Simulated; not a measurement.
# Simulated STM of Rh(110)-(1x2) missing row

Wanted: filled- and empty-state images of Rh(110)-(1x2) missing row.

Calculated with an electronic-structure code; plane-wave DFT, PBE, built-in PAW, in the first sound run; inputs show where later runs differ.

Most raw output is cut from this account.

## (1) Starting point

The cell holds 9 atoms: 9 Rh. Cell: a = 7.600 Å, b = 2.687 Å, c = 22.374 Å, α = 90.0°, β = 90.0°, γ = 90.0°. Vacuum lies along c.

## (2) Relaxing the slab

The structure is relaxed first, because levels and dipoles at a surface follow the positions of the outer atoms.

File input.yaml:

```yaml
crystal:
  lattice:
    - [7.6, 0.0, 0.0]
    - [0.0, 2.6870057685, 0.0]
    - [0.0, 0.0, 22.374011537]
  atoms:
    - { symbol: Rh, position: [0.0, 0.0, 0.3799050513] }
    - { symbol: Rh, position: [0.5, 0.0, 0.3799050513] }
    - { symbol: Rh, position: [0.25, 0.5, 0.4399525256] }
    - { symbol: Rh, position: [0.75, 0.5, 0.4399525256] }
    - { symbol: Rh, position: [0.0, 0.0, 0.5] }
    - { symbol: Rh, position: [0.5, 0.0, 0.5] }
    - { symbol: Rh, position: [0.25, 0.5, 0.5600474744] }
    - { symbol: Rh, position: [0.75, 0.5, 0.5600474744] }
    - { symbol: Rh, position: [0.0, 0.0, 0.6200949487] }
kpoints:
  mp_grid: { grid: [4, 10, 1] }
hamiltonian:
  xc: pbe
scf:
  occupations: { method: fermi_dirac, width: 0.1 }
  convergence: { dr2_threshold: 1.0e-08 }
efield:
  axis: 3
  dipole_correction: true
  ramp_position: 0.97
  ramp_width: 0.06
relax:
  f_tol: 0.015
  max_steps: 90
  constraints: [{ sites: [0, 1, 2, 3] }]
output:
  write_potential: true
  write_density: true
  volumetric_format: npy
```

Launch:

```console
dft run input.yaml --threads 4 --pin off --max-ram 6144MiB --backend cpu --events-out ev --progress --plain --runs-dir out
```

It took 97 s on 4 threads of Arm Neoverse V1, shared host; peak memory 1.3 GiB; 6.3 min of CPU time.

Relaxation path:

| step | energy less that of the first step (eV) | largest force component (eV/Å) |
| --- | --- | --- |
| 1 | 0.0000 | 0.9244 |
| 2 | -0.0535 | 0.5762 |
| 3 | -0.0692 | 0.0725 |
| 4 | -0.0695 | 0.0083 |

The run keeps the 4 symmetry operations that it works with, so distortions that break them were not tested.

The atoms that moved most (Å):

| atom | dx | dy | dz | length |
| --- | --- | --- | --- | --- |
| Rh9 | 0.000 | 0.000 | -0.136 | 0.136 |
| Rh5 | 0.000 | 0.000 | -0.043 | 0.043 |
| Rh8 | -0.018 | 0.000 | 0.006 | 0.019 |
| Rh7 | 0.018 | 0.000 | 0.006 | 0.019 |
| Rh6 | 0.000 | 0.000 | 0.013 | 0.013 |

This step gave:

```
energy at zero smearing        : -57619.5685 eV
work function, upper face      : 4.793 eV
work function, lower face      : 4.588 eV
dipole along the normal        : -0.02314 e·Å
step between the vacuum levels : 0.2050 eV
```

The relaxation took 4 steps and lowered the energy by 0.069 eV; the largest force on the free atoms ends at 0.0083 eV/Å.

The work function of the upper face is 4.79 eV.

## (3) Band densities for the images

This step: plane-wave DFT, PBE, built-in PAW; Tersoff-Hamann images.

In the Tersoff-Hamann model the current follows the density of the states between the Fermi level and the bias, at the tip's place. That density is a faint tail, so the mesh is dense, empty bands are added and converged tightly, and narrow windows give the spectrum.

File input.yaml:

```yaml
crystal:
  lattice:
    - [7.6, 0.0, 0.0]
    - [0.0, 2.6870057685, 0.0]
    - [0.0, 0.0, 22.374011537]
  atoms:
    - { symbol: Rh, position: [0.0, 0.0, 0.3799050513] }
    - { symbol: Rh, position: [0.5, 0.0, 0.3799050513] }
    - { symbol: Rh, position: [0.25, 0.5, 0.4399525256] }
    - { symbol: Rh, position: [0.75, 0.5, 0.4399525256] }
    - { symbol: Rh, position: [0.0, 0.0, 0.4980844145] }
    - { symbol: Rh, position: [0.5, 0.0, 0.5005636318] }
    - { symbol: Rh, position: [0.2523795998, 0.5, 0.5603307483] }
    - { symbol: Rh, position: [0.7476204002, 0.5, 0.5603307483] }
    - { symbol: Rh, position: [0.0, 0.0, 0.6140192087] }
kpoints:
  mp_grid: { grid: [8, 22, 1] }
hamiltonian:
  xc: pbe
scf:
  occupations: { method: fermi_dirac, width: 0.05 }
  convergence: { dr2_threshold: 1.0e-09 }
  n_extra_bands: 20
efield:
  axis: 3
  dipole_correction: true
  ramp_position: 0.97
  ramp_width: 0.06
output:
  band_densities:
    - { e_range: [-0.05, 0] }
    - { e_range: [-0.4, 0] }
    - { e_range: [-1.2, 0] }
    - { e_range: [0, 0.05] }
    - { e_range: [0, 0.4] }
    - { e_range: [0, 1.2] }
    - { e_range: [-2.0, -1.8] }
    - { e_range: [-1.8, -1.6] }
    - { e_range: [-1.6, -1.4] }
    - { e_range: [-1.4, -1.2] }
    - { e_range: [-1.2, -1.0] }
    - { e_range: [-1.0, -0.8] }
    - { e_range: [-0.8, -0.6] }
    - { e_range: [-0.6, -0.4] }
    - { e_range: [-0.4, -0.2] }
    - { e_range: [-0.2, 0.0] }
    - { e_range: [0.0, 0.2] }
    - { e_range: [0.2, 0.4] }
    - { e_range: [0.4, 0.6] }
    - { e_range: [0.6, 0.8] }
    - { e_range: [0.8, 1.0] }
    - { e_range: [1.0, 1.2] }
    - { e_range: [1.2, 1.4] }
    - { e_range: [1.4, 1.6] }
    - { e_range: [1.6, 1.8] }
    - { e_range: [1.8, 2.0] }
  band_residual_tolerance: 0.0001
  dos: { projected: true, e_range: [-5, 4] }
  write_potential: true
  write_density: true
  volumetric_format: npy
```

Wall time 2.6 min (4 threads); peak memory 2.9 GiB.

Numbers from this step:

| Item | Value |
| --- | --- |
| energy at zero smearing | -57619.5432 eV |
| work function, upper face | 4.796 eV |
| work function, lower face | 4.574 eV |
| dipole along the normal | -0.02505 e·Å |
| decay constant at -0.05 V | 1.205 Å⁻¹ |
| decay constant at -0.4 V | 1.208 Å⁻¹ |
| decay constant at -1.2 V | 1.250 Å⁻¹ |
| decay constant at +0.05 V | 1.201 Å⁻¹ |
| decay constant at +0.4 V | 1.208 Å⁻¹ |
| decay constant at +1.2 V | 1.067 Å⁻¹ |
| step between the vacuum levels | 0.2220 eV |

Tip height over the top atom over a1 and a2. Constant current at the density 1.714e-06 e/Å^3, sample bias +0.05 V.

Ten even steps from '0' (2.40 Å) to '9' (3.86 Å):
```
999988765421000012456788999
999988765421000012456788999
999988765421000012456788999
999988765421100112456788999
999988765432100123456788999
999988765432111123456788999
999988765432111123456788999
999988765432111123456788999
999988765432111123456788999
999988765432111123456788999
999988765432111123456788999
999988765432111123456788999
999988765432100123456788999
999988765421100112456788999
999988765421000012456788999
999988765421000012456788999
999988765421000012456788999
999988765421000012456788999
```
Columns: a1 from 0 to 0.963; rows upwards: a2 from 0 to 0.944.

Tip height over the top atom over a1 and a2. Constant current at the density 1.513e-05 e/Å^3, sample bias +0.4 V.

Ten even steps from '0' (2.35 Å) to '9' (3.88 Å):
```
999988765321000012356788999
999988765321000012356788999
999988765321000012356788999
999988765321000012356788999
999988765321000012356788999
999987764321000012346778999
999987764321000012346778999
999987764321000012346778999
999987764321000012346778999
999987764321000012346778999
999987764321000012346778999
999987764321000012346778999
999988765321000012356788999
999988765321000012356788999
999988765321000012356788999
999988765321000012356788999
999988765321000012356788999
999988765321000012356788999
```
Columns: a1 from 0 to 0.963; rows upwards: a2 from 0 to 0.944.

Tip height over the top atom over a1 and a2. Constant current at the density 1.750e-06 e/Å^3, sample bias -0.05 V.

Values in Å, 12 rows by 16 columns, each cell a mean:
```
3.84 3.80 3.72 3.57 3.36 3.07 2.71 2.38 2.29 2.50 2.87 3.19 3.45 3.65 3.76 3.82
3.84 3.80 3.72 3.57 3.35 3.07 2.71 2.40 2.31 2.51 2.87 3.19 3.45 3.64 3.76 3.82
3.83 3.80 3.71 3.56 3.34 3.07 2.72 2.44 2.36 2.54 2.87 3.18 3.44 3.64 3.75 3.82
3.83 3.79 3.71 3.55 3.34 3.06 2.73 2.47 2.39 2.56 2.87 3.17 3.43 3.63 3.75 3.81
3.83 3.79 3.70 3.55 3.33 3.06 2.74 2.49 2.42 2.58 2.87 3.17 3.42 3.62 3.74 3.81
3.83 3.79 3.70 3.54 3.33 3.06 2.74 2.50 2.43 2.58 2.88 3.17 3.42 3.62 3.74 3.81
3.83 3.79 3.70 3.54 3.33 3.06 2.74 2.49 2.43 2.58 2.87 3.17 3.42 3.62 3.74 3.81
3.83 3.79 3.71 3.55 3.33 3.06 2.74 2.48 2.41 2.57 2.87 3.17 3.43 3.63 3.74 3.81
3.83 3.80 3.71 3.56 3.34 3.07 2.73 2.45 2.37 2.55 2.87 3.18 3.44 3.63 3.75 3.82
3.84 3.80 3.72 3.56 3.35 3.07 2.72 2.42 2.33 2.52 2.87 3.18 3.44 3.64 3.76 3.82
3.84 3.80 3.72 3.57 3.36 3.07 2.71 2.39 2.29 2.50 2.87 3.19 3.45 3.65 3.76 3.82
3.84 3.80 3.72 3.57 3.36 3.08 2.71 2.37 2.27 2.49 2.87 3.19 3.45 3.65 3.76 3.82
```
Columns: a1 from 0 to 0.963; rows upwards: a2 from 0 to 0.944.

Tip height over the top atom over a1 and a2. Constant current at the density 2.353e-05 e/Å^3, sample bias -0.4 V.

Ten even steps from '_' (2.63 Å) to '@' (3.84 Å):
```
@@@@@@@@%%##**++==--::..________..::--==++**##%%@@@@@@
@@@@@@@@%%##**++==--::..________..::--==++**##%%@@@@@@
@@@@@@@@%%##**++==--::..________..::--==++**##%%@@@@@@
@@@@@@@@%%##**++==--::..________..::--==++**##%%@@@@@@
@@@@@@@@%%##**++==--::..________..::--==++**##%%@@@@@@
@@@@@@@@%%##**++==--::..________..::--==++**##%%@@@@@@
@@@@@@@@%%##**++==--::..________..::--==++**##%%@@@@@@
@@@@@@@@%%##**++==--::..________..::--==++**##%%@@@@@@
@@@@@@@@%%##**++==--::..________..::--==++**##%%@@@@@@
@@@@@@@@%%##**++==--::..________..::--==++**##%%@@@@@@
@@@@@@@@%%##**++==--::..________..::--==++**##%%@@@@@@
@@@@@@@@%%##**++==--::..________..::--==++**##%%@@@@@@
@@@@@@@@%%##**++==--::..________..::--==++**##%%@@@@@@
@@@@@@@@%%##**++==--::..________..::--==++**##%%@@@@@@
@@@@@@@@%%##**++==--::..________..::--==++**##%%@@@@@@
@@@@@@@@%%##**++==--::..________..::--==++**##%%@@@@@@
@@@@@@@@%%##**++==--::..________..::--==++**##%%@@@@@@
@@@@@@@@%%##**++==--::..________..::--==++**##%%@@@@@@
```
Columns: a1 from 0 to 0.963; rows upwards: a2 from 0 to 0.944.

Density over a1 and a2. Constant height 3.5 Å over the top atom, sample bias +1.2 V.

Ten even steps from '_' (0.22 × 1e-4 e/Å³) to '@' (3.32 × 1e-4 e/Å³):
```
@@@@%%##**==--::....________________....::--==**##%%@@
@@@@%%##**==--::....________________....::--==**##%%@@
@@@@%%##**==--::....________________....::--==**##%%@@
@@@@%%##**==--::....________________....::--==**##%%@@
@@@@%%##**==--::....________________....::--==**##%%@@
@@@@%%##++==--::....________________....::--==++##%%@@
@@%%%%##++==--::....________________....::--==++##%%%%
@@%%%%##++==--::....________________....::--==++##%%%%
@@%%%%##++==--::....________________....::--==++##%%%%
@@%%%%##++==--::....________________....::--==++##%%%%
@@%%%%##++==--::....________________....::--==++##%%%%
@@@@%%##++==--::....________________....::--==++##%%@@
@@@@%%##**==--::....________________....::--==**##%%@@
@@@@%%##**==--::....________________....::--==**##%%@@
@@@@%%##**==--::....________________....::--==**##%%@@
@@@@%%##**==--::....________________....::--==**##%%@@
@@@@%%##**==--::....________________....::--==**##%%@@
@@@@%%##**==--::....________________....::--==**##%%@@
```
Columns: a1 from 0 to 0.963; rows upwards: a2 from 0 to 0.944.

The local density of states 4 A over the top atom by energy, zero at the Fermi level; values in e/(Å³ eV):

| energy (eV) | mean over the cell | over Rh (atom 9) |
| --- | --- | --- |
| -1.90 | 2.6e-6 | 4.5e-6 |
| -1.70 | 2.9e-6 | 5.4e-6 |
| -1.50 | 8.2e-6 | 1.9e-5 |
| -1.30 | 5.0e-6 | 1.1e-5 |
| -1.10 | 4.3e-6 | 8.4e-6 |
| -0.90 | 9.1e-6 | 2.0e-5 |
| -0.70 | 6.7e-6 | 1.2e-5 |
| -0.50 | 1.8e-5 | 4.2e-5 |
| -0.30 | 2.4e-5 | 5.6e-5 |
| -0.10 | 1.2e-5 | 2.3e-5 |
| -0.03 | 1.0e-5 | 2.4e-5 |
| 0.03 | 1.0e-5 | 2.4e-5 |
| 0.10 | 1.4e-5 | 3.4e-5 |
| 0.30 | 8.4e-6 | 2.2e-5 |
| 0.50 | 3.6e-5 | 8.8e-5 |
| 0.70 | 8.5e-5 | 1.9e-4 |
| 0.90 | 6.5e-5 | 1.4e-4 |
| 1.10 | 3.0e-5 | 5.4e-5 |
| 1.30 | 5.9e-5 | 1.1e-4 |
| 1.50 | 2.7e-5 | 4.8e-5 |
| 1.70 | 3.2e-5 | 5.9e-5 |
| 1.90 | 4.5e-5 | 8.0e-5 |

States from 0 to 0.05 eV. Planar mean of the window's density against height over the top atom:

| height over the top atom (Å) | planar mean of the window's density (e/Å³) |
| --- | --- |
| 1.50 | 2.1e-4 |
| 1.75 | 1.1e-4 |
| 2.00 | 6.2e-5 |
| 2.25 | 3.4e-5 |
| 2.50 | 1.9e-5 |
| 2.75 | 1.0e-5 |
| 3.00 | 5.6e-6 |
| 3.25 | 3.1e-6 |
| 3.50 | 1.7e-6 |
| 3.75 | 9.4e-7 |
| 4.00 | 5.2e-7 |
| 4.25 | 2.8e-7 |
| 4.50 | 1.5e-7 |
| 4.75 | 8.5e-8 |
| 5.00 | 4.6e-8 |
| 5.25 | 2.5e-8 |
| 5.50 | 1.4e-8 |
| 5.75 | 7.7e-9 |
| 6.00 | 4.2e-9 |
| 6.25 | 2.3e-9 |
| 6.50 | 1.3e-9 |
| 6.75 | 7.0e-10 |
| 7.00 | 3.8e-10 |

Projected DOS per atom over height of the atomic layer and energy from the Fermi level. Layers: Rh2 Rh2 Rh2 Rh2 Rh from below.

Values in states/eV, 22 rows by 5 columns, each cell a mean:
```
0.17 0.17 0.16 0.16 0.17
0.25 0.25 0.23 0.20 0.24
0.27 0.28 0.20 0.25 0.28
0.25 0.25 0.21 0.25 0.25
0.25 0.22 0.21 0.25 0.23
0.27 0.22 0.22 0.24 0.26
0.30 0.24 0.26 0.25 0.30
0.71 0.74 0.82 0.82 1.00
1.74 1.76 1.80 1.44 1.61
2.40 1.94 1.75 2.35 2.02
2.41 1.68 1.21 2.22 2.14
2.16 1.30 1.30 1.94 1.91
2.14 1.30 1.19 1.53 2.09
2.25 1.11 1.22 1.28 2.29
1.96 1.18 1.46 1.71 1.93
2.30 1.83 1.95 2.38 2.37
1.88 1.69 1.67 1.84 1.53
1.45 1.56 1.29 1.32 1.52
1.60 1.91 1.15 1.46 1.60
0.89 1.56 1.23 1.22 1.13
0.85 1.62 1.62 1.42 1.19
0.51 1.46 2.22 1.28 0.94
```
Columns: height of the atomic layer (Å) from 8.5 to 13.7 (not evenly spaced); rows upwards: energy from the Fermi level (eV) from -4.97 to 3.92.

Band density in the ca plane at fractional y = 0.000, with atoms of Rh within 0.2 Å of it.

Ten steps, logarithmic in the rise over the least value, from '0' (0.000 Å⁻³) to '9' (0.084 Å⁻³), each cell a mean:
```
00000000000012588852136775214899852100000000
00000000000013566641025664113677742100000000
00000000000002343310012332101234431000000000
00000000000001111111110111111011211000000000
00000000000000110012210001222111100000000000
00000000000001111012210001111100000000000000
00000000000012333211111221111000000000000000
00000000000123565541013553210000000000000000
00000000000124798973135775321000000000000000
00000000000124799973148887531000000000000000
00000000000124799973146776421000000000000000
00000000000124677752024664210000000000000000
00000000000013444321112332110000000000000000
00000000000011221111111111111100000000000000
00000000000000110012210001122110000000000000
00000000000000110012210001121111110000000000
00000000000001222111111221110122321000000000
00000000000012455531013553102555542100000000
00000000000013577852026775214888852100000000
00000000000002479851135764214799742100000000
```
Columns run along c (16.0 Å, from fractional 0.12 to 0.84 of the cell), rows up along a (7.6 Å). Atoms in or near the plane, at fractional coordinates: Rh at (0.38, 0.00), Rh at (0.38, 0.50), Rh at (0.50, 0.00), Rh at (0.50, 0.50), Rh at (0.61, 0.00).

Band density in the ca plane at fractional y = 0.000, with atoms of Rh within 0.2 Å of it.

Values in Å⁻³, 11 rows by 16 columns, each cell a mean:
```
0.00 0.00 0.00 0.00 0.01 0.26 0.28 0.01 0.16 0.04 0.12 0.28 0.03 0.00 0.00 0.00
0.00 0.00 0.00 0.00 0.01 0.04 0.02 0.01 0.02 0.01 0.01 0.04 0.01 0.00 0.00 0.00
0.00 0.00 0.00 0.00 0.00 0.01 0.01 0.01 0.00 0.01 0.01 0.01 0.00 0.00 0.00 0.00
0.00 0.00 0.00 0.00 0.01 0.02 0.01 0.01 0.01 0.01 0.01 0.00 0.00 0.00 0.00 0.00
0.00 0.00 0.00 0.00 0.02 0.22 0.22 0.01 0.14 0.04 0.01 0.00 0.00 0.00 0.00 0.00
0.00 0.00 0.00 0.00 0.02 0.37 0.42 0.03 0.27 0.11 0.01 0.00 0.00 0.00 0.00 0.00
0.00 0.00 0.00 0.00 0.01 0.13 0.12 0.01 0.09 0.02 0.01 0.00 0.00 0.00 0.00 0.00
0.00 0.00 0.00 0.00 0.00 0.01 0.01 0.01 0.01 0.01 0.01 0.00 0.00 0.00 0.00 0.00
0.00 0.00 0.00 0.00 0.00 0.01 0.01 0.01 0.00 0.01 0.01 0.01 0.00 0.00 0.00 0.00
0.00 0.00 0.00 0.00 0.01 0.08 0.06 0.01 0.05 0.01 0.03 0.09 0.02 0.00 0.00 0.00
0.00 0.00 0.00 0.00 0.01 0.29 0.33 0.02 0.20 0.04 0.14 0.34 0.03 0.00 0.00 0.00
```
Columns run along c (16.0 Å, from fractional 0.12 to 0.84 of the cell), rows up along a (7.6 Å). Atoms in or near the plane, at fractional coordinates: Rh at (0.38, 0.00), Rh at (0.38, 0.50), Rh at (0.50, 0.00), Rh at (0.50, 0.50), Rh at (0.61, 0.00).

Band density in the ca plane at fractional y = 0.000, with atoms of Rh within 0.2 Å of it.

Values in units of 1e-1 Å⁻³, 11 rows by 16 columns, each cell a mean:
```
0.0 0.0 0.0 0.0 0.4 6.3 6.8 0.4 4.8 1.1 3.2 6.9 0.8 0.0 0.0 0.0
0.0 0.0 0.0 0.0 0.2 1.0 0.7 0.2 0.7 0.3 0.3 1.0 0.3 0.0 0.0 0.0
0.0 0.0 0.0 0.0 0.1 0.2 0.1 0.3 0.1 0.3 0.3 0.2 0.1 0.0 0.0 0.0
0.0 0.0 0.0 0.0 0.1 0.6 0.4 0.2 0.4 0.3 0.3 0.1 0.0 0.0 0.0 0.0
0.0 0.0 0.0 0.0 0.3 4.8 4.9 0.3 4.1 1.1 0.2 0.1 0.0 0.0 0.0 0.0
0.0 0.0 0.0 0.0 0.5 8.3 9.5 0.6 6.7 2.2 0.2 0.0 0.0 0.0 0.0 0.0
0.0 0.0 0.0 0.0 0.2 3.0 2.8 0.2 2.6 0.7 0.2 0.1 0.0 0.0 0.0 0.0
0.0 0.0 0.0 0.0 0.1 0.3 0.2 0.2 0.2 0.2 0.3 0.1 0.0 0.0 0.0 0.0
0.0 0.0 0.0 0.0 0.1 0.2 0.2 0.3 0.1 0.2 0.2 0.2 0.1 0.0 0.0 0.0
0.0 0.0 0.0 0.0 0.2 2.0 1.7 0.2 1.5 0.5 0.7 2.0 0.4 0.0 0.0 0.0
0.0 0.0 0.0 0.0 0.4 7.7 8.7 0.5 5.5 1.1 4.3 9.1 1.0 0.0 0.0 0.0
```
Columns run along c (16.0 Å, from fractional 0.12 to 0.84 of the cell), rows up along a (7.6 Å). Atoms in or near the plane, at fractional coordinates: Rh at (0.38, 0.00), Rh at (0.38, 0.50), Rh at (0.50, 0.00), Rh at (0.50, 0.50), Rh at (0.61, 0.00).

By hand: a state at energy E under a flat barrier decays with κ = 0.512 √(barrier in eV) Å⁻¹. For the window at +0.05 V the mean barrier is 4.80 − (+0.03) = 4.77 eV, so κ = 1.12 Å⁻¹ for states at the zone centre; the fit gives 1.20 Å⁻¹. It is larger, as for states with momentum along the surface, which decay faster.

Over the biases and setpoints the corrugation runs from 1.2 to 1.6 Å.

(Part 1 of 2 ends here.)

[Logs are printed without paths, hosts, clocks, repeated set-up lines and the standing remarks that a program may print on its own settings, such as how far it seeks lower states.]

[Hosts, paths, dates, database ids (printed as entryN), source tags and the programs' standing remarks are cut or masked in the printed files.]
